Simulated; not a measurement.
**Be2ZnSe3 (Be on 67 % of the Zn sites, one arrangement): spectral function in the small cell's zone**

How much of the parent's band structure survives the second element in Be2ZnSe3 (Be on 67 % of the Zn sites, one arrangement)?

Main program and level: unnamed code; DFT, PBE, plane-wave PAW, default files, scalar-relativistic.

The structure was built from a prototype and need not be the compound's stable phase.

### Step 1. Set-up

Symmetry: Cc, No. 9, monoclinic system. Conventional cell: a = 6.392 Å, b = 11.072 Å, c = 6.392 Å, α = 90.00°, β = 109.47°, γ = 90.00°. Se has 1 Zn at 2.26 Å and 3 Be at 2.26 Å nearest. Nearest to Se lie 3 Be at 2.26 Å and 1 Zn at 2.26 Å. Nearest to Se lie 2 Be at 2.26 Å and 2 Zn at 2.26 Å. Nearest to Be lie 4 Se at 2.26 Å. Be has 4 Se at 2.26 Å nearest. Nearest to Zn lie 4 Se at 2.26 Å. It derives from ZnSe. How the cell was made: substitutional alloy; site: Zn; solute: Be; fraction 0.6667; sites picked by the rule 'clustered', which a small cell need not show; lattice typed at the start. Farther neighbours and most contacts between anions are not listed.

As a file:

```cif
data_structure
_symmetry_space_group_name_H-M 'Cc'
_symmetry_Int_Tables_number 9
_cell_length_a 6.3924
_cell_length_b 11.0720
_cell_length_c 6.3924
_cell_angle_alpha 90.000
_cell_angle_beta 109.471
_cell_angle_gamma 90.000
_cell_volume 426.56
loop_
_atom_site_label
_atom_site_type_symbol
_atom_site_symmetry_multiplicity
_atom_site_Wyckoff_symbol
_atom_site_fract_x
_atom_site_fract_y
_atom_site_fract_z
_atom_site_occupancy
Se1 Se 4 a 0.62500 0.91667 0.62500 1
Se2 Se 4 a 0.62500 0.75000 0.12500 1
Se3 Se 4 a 0.62500 0.58333 0.62500 1
Be1 Be 4 a 0.75000 0.91667 0.00000 1
Be2 Be 4 a 0.75000 0.75000 0.50000 1
Zn1 Zn 4 a 0.75000 0.58333 0.00000 1
```

### Step 2. Relaxing the atoms

Atoms near a foreign or missing neighbour move off the ideal sites, so they are relaxed first.

input.yaml

```yaml
crystal:
  lattice:
    - [2.6097, -2.6097, -5.2194]
    - [2.6097, 5.2194, 2.6097]
    - [2.6097, -2.6097, 5.2194]
  atoms:
    - { symbol: Se, position: [0.7916666667, 0.3333333333, 0.375] }
    - { symbol: Se, position: [0.625, 0.0, 0.875] }
    - { symbol: Se, position: [0.9583333333, 0.6666666667, 0.875] }
    - { symbol: Se, position: [0.125, 0.0, 0.375] }
    - { symbol: Se, position: [0.4583333333, 0.6666666667, 0.375] }
    - { symbol: Se, position: [0.2916666667, 0.3333333333, 0.875] }
    - { symbol: Be, position: [0.6666666667, 0.3333333333, 0.0] }
    - { symbol: Be, position: [0.5, 0.0, 0.5] }
    - { symbol: Be, position: [0.8333333333, 0.6666666667, 0.5] }
    - { symbol: Be, position: [0.0, 0.0, 0.0] }
    - { symbol: Zn, position: [0.3333333333, 0.6666666667, 0.0] }
    - { symbol: Zn, position: [0.1666666667, 0.3333333333, 0.5] }
kpoints:
  mp_grid: { grid: [4, 4, 4] }
scf:
  occupations: { method: fermi_dirac, width: 0.02 }
  n_extra_bands: 11
hamiltonian:
  xc: pbe
  pseudopotentials: { kind: paw }
output:
  forces: true
relax:
  f_tol: 0.04
  max_steps: 40
```

On the command line:

```sh
$ dft run input.yaml --threads 4 --pin off --max-ram 12288MiB --backend cpu --events-out ev --progress --plain --runs-dir out
```

Numbers of over 12 decimals in the logs are rounded to 6 here.

The log of the run:

```text
scf.n_extra_bands = 11 over 64 filled bands (N_el = 128.0): the run solves 75 bands
Engine: dft, aarch64-unknown-linux-gnu
Pseudopotentials: kind: paw
Pseudopotential: Se, paw, valence charge 16, recommended cutoff 420 eV (normal), Se.paw
Pseudopotential: Be, paw, valence charge 2, recommended cutoff 420 eV (normal), Be.paw
Pseudopotential: Zn, paw, valence charge 12, recommended cutoff 420 eV (normal), Zn.paw
Functional definition: PBE
  parameter kappa = 0.804
  parameter beta = 0.066725
  exchange = pbe_x(kappa = kappa, mu = beta*pi^2/3)
  correlation = pbe_c(beta = beta)
Crystal: 12 atoms, lattice volume = 213.281 Å³
Basis set: ecut = 420 eV, 4217 PW (Γ), exchange–correlation on 90×90×90 points (8 copies of the dense FFT grid, shifted against one another)
Bands: 75, of which v1, the nominal top of the filled ones, is band 64 counted from 1 (63 counted from 0)
Symmetry: 2 space group operations
Space group: Cc (ITA 9), of the structure as read, at distance tolerance 6.0e-5 Å
k-points: 24 of 64 (time reversal used)
Non-local potential: Se, projectors of the file, l = 0: 2, l = 1: 2, l = 2: 3, l = 3: 1
Non-local potential: Be, projectors of the file, l = 0: 2, l = 1: 2, l = 2: 1
Non-local potential: Zn, projectors of the file, l = 0: 2, l = 1: 2, l = 2: 3, l = 3: 1
PAW form: soft (Blöchl's): semilocal exchange-correlation on the pseudo side does not see the compensation charge
PAW one-centre angular grid: Se, 590 points (default); XC on 64 Gauss nodes
PAW one-centre angular grid: Be, 110 points (default); XC on 64 Gauss nodes
PAW one-centre angular grid: Zn, 590 points (default); XC on 64 Gauss nodes
Initial density: superposition of atomic densities (neutral atoms: chi_scale 0, normalization atom), corrected by the library's trained network
Initial wavefunctions: pseudopotential atomic-orbital guess
Functional: x = pbe(κ = 0.804, μ = 0.219515), c = pbe(β = 0.066725)
SCF iter   1: F=—  HF=-39831.162975 eV  |F-HF|=—  |Δ(HF+E_count)|=         —  Δρ=6.15e-4  dr2=1.13e-3  ethr=1.77e-3  ⟨swp⟩=8.2  Hψ=7805  notcnv=0  defer=4
preconditioner: auto → Resta (q_TF=auto, 2.506 Å⁻¹)  ε∞=4.8  [insulator: Δε(μ)=2.527 eV  Ē_g=10.786 eV  σ=0.020 eV  W_gap=1.00  n_scr=62 (ndim 8)  ℏωp=21.0 eV  f_vac=0.022  D(μ)=0.00/eV (n_scr^D=0)  ε∞_Penn≈4.8]
SCF iter   2: F=—  HF=-39831.162364 eV  |F-HF|=—  |Δ(HF+E_count)|=   6.11e-4  Δρ=5.25e-4  dr2=1.14e-3  ethr=8.79e-7  ⟨swp⟩=2.1  Hψ=3634  notcnv=0  defer=66
SCF iter   3: F=—  HF=-39831.162228 eV  |F-HF|=—  |Δ(HF+E_count)|=   1.36e-4  Δρ=1.97e-4  dr2=1.31e-4  ethr=8.79e-7  ⟨swp⟩=2.2  Hψ=2353  notcnv=0  defer=66
iter 4 did not close the SCF: its close was put off for the readings that it lacked (scf_convergence_deferred on its scf_iter line)
SCF iter   4: F=-39831.162240 eV  HF=-39831.162243 eV  |F-HF|=3.15e-6  |Δ(HF+E_count)|=   1.51e-5  Δρ=6.68e-5  dr2=9.00e-6  ethr=1.03e-7  ⟨swp⟩=2.0  Hψ=2532  notcnv=0  defer=66
iter 5 did not close the SCF: its close was put off for the readings that it lacked (scf_convergence_deferred on its scf_iter line)
SCF iter   5: F=-39831.162240 eV  HF=-39831.162244 eV  |F-HF|=3.55e-6  |Δ(HF+E_count)|=   8.13e-7  Δρ=4.60e-5  dr2=3.47e-6  ethr=7.03e-9  ⟨swp⟩=2.0  Hψ=2766  notcnv=0  defer=66
SCF iter   6: F=-39831.162243 eV  HF=-39831.162244 eV  |F-HF|=8.69e-7  |Δ(HF+E_count)|=   1.19e-7  Δρ=2.42e-5  dr2=9.83e-7  ethr=2.71e-9  ⟨swp⟩=2.0  Hψ=5315  notcnv=0
SCF 1 converged in 6 iterations: F = -39831.162243 eV  dr2 = 9.83e-7
  greatest PAW one-centre occupation: 1.000 electrons in one spin orbital (limit 2), on the Se atom at site 5 (counted from 0), in its partial waves of l = 2
relax step   1: F+E_penalty+E_count = -39831.16224297 eV  Δ(F+E_penalty+E_count) = +0.000e0 eV  max|allowed force component| = 2.568e0 eV/Å  Δτ_max = 0.0000 Å  (6 SCF iters, dr2 threshold 4.00e-5 eV, accepted)
Initial density: handed on by an earlier stage of this run
Initial wavefunctions: those handed on with the density
iter 1 solved again at ethr=9.96e-5 eV; its pass at ethr=3.10e-3 eV (dr2=1.27e-1 eV) is discarded
SCF iter   1: F=—  HF=-39832.268021 eV  |F-HF|=—  |Δ(HF+E_count)|=         —  Δρ=1.07e-2  dr2=1.25e-1  ethr=9.96e-5  ⟨swp⟩=1.3  Hψ=6497  notcnv=0  defer=125
preconditioner: auto → Resta (q_TF=auto, 2.506 Å⁻¹)  ε∞=4.8  [insulator: Δε(μ)=2.565 eV  Ē_g=10.688 eV  σ=0.020 eV  W_gap=1.00  n_scr=62 (ndim 8)  ℏωp=21.0 eV  f_vac=0.023  D(μ)=0.00/eV (n_scr^D=0)  ε∞_Penn≈4.8]
SCF iter   2: F=—  HF=-39832.249219 eV  |F-HF|=—  |Δ(HF+E_count)|=   1.88e-2  Δρ=5.24e-3  dr2=3.15e-2  ethr=9.80e-5  ⟨swp⟩=2.0  Hψ=2470  notcnv=0  defer=127
SCF iter   3: F=—  HF=-39832.249240 eV  |F-HF|=—  |Δ(HF+E_count)|=   2.15e-5  Δρ=2.49e-3  dr2=6.85e-3  ethr=2.46e-5  ⟨swp⟩=2.6  Hψ=2498  notcnv=0  defer=133
SCF iter   4: F=—  HF=-39832.245489 eV  |F-HF|=—  |Δ(HF+E_count)|=   3.75e-3  Δρ=4.90e-4  dr2=3.72e-4  ethr=5.35e-6  ⟨swp⟩=2.0  Hψ=2890  notcnv=0  defer=134
SCF iter   5: F=—  HF=-39832.245594 eV  |F-HF|=—  |Δ(HF+E_count)|=   1.05e-4  Δρ=9.77e-5  dr2=2.15e-5  ethr=2.91e-7  ⟨swp⟩=2.0  Hψ=2339  notcnv=0  defer=134
SCF iter   6: F=-39832.245598 eV  HF=-39832.245595 eV  |F-HF|=2.36e-6  |Δ(HF+E_count)|=   1.53e-6  Δρ=3.74e-5  dr2=3.79e-6  ethr=1.68e-8  ⟨swp⟩=4.0  Hψ=5803  notcnv=0
SCF 2 converged in 6 iterations: F = -39832.245598 eV  dr2 = 3.79e-6
  greatest PAW one-centre occupation: 1.000 electrons in one spin orbital (limit 2), on the Se atom at site 4 (counted from 0), in its partial waves of l = 2
relax step   2: F+E_penalty+E_count = -39832.24559751 eV  Δ(F+E_penalty+E_count) = -1.083e0 eV  max|allowed force component| = 5.950e-1 eV/Å  Δτ_max = 0.1494 Å  (6 SCF iters, dr2 threshold 1.00e-4 eV, accepted)
SCF iter   1: F=—  HF=-39832.304039 eV  |F-HF|=—  |Δ(HF+E_count)|=         —  Δρ=3.09e-3  dr2=9.77e-3  ethr=9.03e-5  ⟨swp⟩=4.3  Hψ=3936  notcnv=0  defer=138
preconditioner: auto → Resta (q_TF=auto, 2.506 Å⁻¹)  ε∞=4.9  [insulator: Δε(μ)=2.570 eV  Ē_g=10.645 eV  σ=0.020 eV  W_gap=1.00  n_scr=62 (ndim 8)  ℏωp=21.0 eV  f_vac=0.022  D(μ)=0.00/eV (n_scr^D=0)  ε∞_Penn≈4.9]
SCF iter   2: F=—  HF=-39832.302891 eV  |F-HF|=—  |Δ(HF+E_count)|=   1.15e-3  Δρ=1.57e-3  dr2=2.78e-3  ethr=7.64e-6  ⟨swp⟩=2.0  Hψ=2365  notcnv=0  defer=138
SCF iter   3: F=—  HF=-39832.303045 eV  |F-HF|=—  |Δ(HF+E_count)|=   1.54e-4  Δρ=7.60e-4  dr2=6.41e-4  ethr=2.18e-6  ⟨swp⟩=2.0  Hψ=2460  notcnv=0  defer=138
SCF iter   4: F=—  HF=-39832.302653 eV  |F-HF|=—  |Δ(HF+E_count)|=   3.92e-4  Δρ=1.32e-4  dr2=2.93e-5  ethr=5.01e-7  ⟨swp⟩=2.0  Hψ=2334  notcnv=0  defer=138
SCF iter   5: F=-39832.302662 eV  HF=-39832.302662 eV  |F-HF|=6.87e-7  |Δ(HF+E_count)|=   9.35e-6  Δρ=3.80e-5  dr2=2.75e-6  ethr=1.73e-8  ⟨swp⟩=4.0  Hψ=5869  notcnv=0
SCF 3 converged in 5 iterations: F = -39832.302662 eV  dr2 = 2.75e-6
relax step   3: F+E_penalty+E_count = -39832.30266154 eV  Δ(F+E_penalty+E_count) = -5.706e-2 eV  max|allowed force component| = 3.750e-2 eV/Å  Δτ_max = 0.0526 Å  (5 SCF iters, dr2 threshold 2.21e-5 eV, accepted)
iter 1 solved again at ethr=2.15e-9 eV; its pass at ethr=3.10e-3 eV (dr2=2.75e-6 eV) is discarded
SCF iter   1: F=—  HF=-39832.302667 eV  |F-HF|=—  |Δ(HF+E_count)|=         —  Δρ=3.80e-5  dr2=2.76e-6  ethr=2.15e-9  ⟨swp⟩=1.0  Hψ=4370  notcnv=0  defer=138
preconditioner: auto → Resta (q_TF=auto, 2.506 Å⁻¹)  ε∞=4.9  [insulator: Δε(μ)=2.572 eV  Ē_g=10.645 eV  σ=0.020 eV  W_gap=1.00  n_scr=62 (ndim 8)  ℏωp=21.0 eV  f_vac=0.021  D(μ)=0.00/eV (n_scr^D=0)  ε∞_Penn≈4.9]
SCF iter   2: F=—  HF=-39832.302662 eV  |F-HF|=—  |Δ(HF+E_count)|=   4.42e-6  Δρ=1.78e-5  dr2=8.19e-7  ethr=2.15e-9  ⟨swp⟩=2.0  Hψ=2332  notcnv=0  defer=138
SCF iter   3: F=—  HF=-39832.302662 eV  |F-HF|=—  |Δ(HF+E_count)|=   2.91e-7  Δρ=1.12e-5  dr2=2.68e-7  ethr=6.40e-10  ⟨swp⟩=2.0  Hψ=2334  notcnv=0  defer=138
SCF iter   4: F=-39832.302663 eV  HF=-39832.302663 eV  |F-HF|=2.74e-8  |Δ(HF+E_count)|=   8.58e-8  Δρ=4.27e-6  dr2=4.97e-8  ethr=7.81e-11  ⟨swp⟩=4.2  Hψ=6424  notcnv=0
SCF 4 converged in 4 iterations: F = -39832.302663 eV  dr2 = 4.97e-8
relax step   4: F+E_penalty+E_count = -39832.30266254 eV  Δ(F+E_penalty+E_count) = -1.006e-6 eV  max|allowed force component| = 3.740e-2 eV/Å  Δτ_max = 0.0000 Å  (4 SCF iters, accepted)
SCF converged after 4 iterations
Free energy (F): -39832.302663 eV
Harris-Foulkes:  -39832.302663 eV  (|F-HF|=2.74e-8)
Internal energy: -39832.302663 eV  (E = F + TS)
E sigma→0 (E₀):  -39832.302663 eV
Fermi energy:    9.065399 eV
--- Per-component energies (eV) ---
  E_band       = -2203.392943
  E_kinetic    = 1066.372128
  E_local      = -18555.719988  (includes V_loc(G=0)·N_el)
  E_nonlocal   = -2332.996945
  E_hartree    = 8939.586645
  E_xc         = -984.121181
  E_vxc        = -783.687825  (∫ρ·V_xc dr)
  E_paw        = -15357.219091  (= ΣΔE_a)
  E_vpaw       = 523.479164  (= ΣTr[D̂ρ^β])
  E_aug_tail   = -0.004180  (compensation charges beyond the density's cutoff)
  E_ewald      = -12608.200050
  E_smearing   = -0.000000  (= −TS)
  E_closure    = 0.000000  (closes the sum)
  Σ components = -39832.302663   (vs F -39832.302663, Δ=0.00e0)
--- Forces (eV/Å), atoms counted from 1 ---
  atom   1  Se    -0.00822515     0.01030976     0.03349676
  atom   2  Se     0.02949004     0.00277085    -0.01694898
  atom   3  Se    -0.01030976     0.00822515     0.03349676
  atom   4  Se    -0.00277085    -0.02949004    -0.01694898
  atom   5  Se     0.03639979    -0.00353692    -0.00269269
  atom   6  Se     0.00353692    -0.03639979    -0.00269269
  atom   7  Be    -0.01049367    -0.00353953    -0.00241001
  atom   8  Be    -0.01069735    -0.00247276    -0.00936772
  atom   9  Be     0.00353953     0.01049367    -0.00241001
  atom  10  Be     0.00247276     0.01069735    -0.00936772
  atom  11  Zn    -0.03739576    -0.00447722    -0.00207950
  atom  12  Zn     0.00447722     0.03739576    -0.00207950
  max |Σ_I F_I| component: 2.37e-5 eV/Å
--- Relaxed structure (4 steps of the walk, 4 accepted, 0 SCFs on fresh bases) ---
  F+E_penalty+E_count = -39832.30266254 eV   max|allowed force component| = 3.740e-2 eV/Å
  atoms:
    - { symbol: Se, position: [0.770008, 0.336760, 0.365100] }
    - { symbol: Se, position: [0.648506, 0.027975, 0.867165] }
    - { symbol: Se, position: [0.933248, 0.663240, 0.865100] }
    - { symbol: Se, position: [0.120531, -0.027975, 0.367165] }
    - { symbol: Se, position: [0.485724, 0.692422, 0.393794] }
    - { symbol: Se, position: [0.293302, 0.307578, 0.893794] }
    - { symbol: Be, position: [0.666947, 0.334667, 4.407911488674143e-5] }
    - { symbol: Be, position: [0.505228, 0.00998427, 0.500680] }
    - { symbol: Be, position: [0.832281, 0.665333, 0.500044] }
    - { symbol: Be, position: [-0.00475608, -0.00998427, 0.000679558] }
    - { symbol: Zn, position: [0.336816, 0.674650, -0.00178308] }
    - { symbol: Zn, position: [0.162166, 0.325350, 0.498217] }
```

Run time: 22 s. Hardware: 4 threads of Arm Neoverse V2, shared host; peak memory 0.78 GiB.

The steps of the relaxation:

```
step  energy less that of the first step (eV)  largest force component (eV/Å)
   1                                   0.0000                          2.5684
   2                                  -1.0834                          0.5950
   3                                  -1.1404                          0.0375
   4                                  -1.1404                          0.0374
```

Forces are held to the 2 operations that the run works with; a distortion that breaks them can't arise in this run.

The atoms that moved most (Å):

```
atom      dx      dy      dz  length
 Se5   0.188   0.014   0.022   0.190
 Se6  -0.014  -0.188   0.022   0.190
 Se4  -0.105  -0.114  -0.091   0.180
 Se2   0.114   0.105  -0.091   0.180
 Se1  -0.073   0.100   0.070   0.143
 Se3  -0.100   0.073   0.070   0.143
Be10  -0.037  -0.041   0.002   0.055
 Be8   0.041   0.037   0.002   0.055
```

The relaxed structure:

```cif
data_structure
_symmetry_space_group_name_H-M 'P 1'
_symmetry_Int_Tables_number 1
_cell_length_a 6.3924
_cell_length_b 6.3924
_cell_length_c 6.3924
_cell_angle_alpha 80.406
_cell_angle_beta 109.471
_cell_angle_gamma 120.000
_cell_volume 213.28
loop_
_atom_site_label
_atom_site_type_symbol
_atom_site_fract_x
_atom_site_fract_y
_atom_site_fract_z
_atom_site_occupancy
Se1 Se 0.77001 0.33676 0.36510 1
Se2 Se 0.64851 0.02797 0.86717 1
Se3 Se 0.93325 0.66324 0.86510 1
Se4 Se 0.12053 0.97203 0.36717 1
Se5 Se 0.48572 0.69242 0.39379 1
Se6 Se 0.29330 0.30758 0.89379 1
Be7 Be 0.66695 0.33467 0.00004 1
Be8 Be 0.50523 0.00998 0.50068 1
Be9 Be 0.83228 0.66533 0.50004 1
Be10 Be 0.99524 0.99002 0.00068 1
Zn11 Zn 0.33682 0.67465 0.99822 1
Zn12 Zn 0.16217 0.32535 0.49822 1
```

Numbers from this step:

```
free energy         : -39832.3027 eV
Fermi energy        : 9.065 eV
gap by band count   : 2.572 eV
symmetry operations : 2
```

The relaxation ends 95 meV an atom lower, with a largest force component of 0.037 eV/Å.

(Continued in part 2 of 3.)

[Logs are printed without paths, hosts, clocks, repeated set-up lines and the standing remarks that a program may print on its own settings, such as how far it seeks lower states.]

[Hosts, paths, dates, database ids (printed as entryN), source tags and the programs' standing remarks are cut or masked in the printed files.]

[Maps of the electrostatic potential energy from the program leave out the sawtooth potential of an applied field or a dipole correction, so their vacuum need not be flat; work functions include it.]
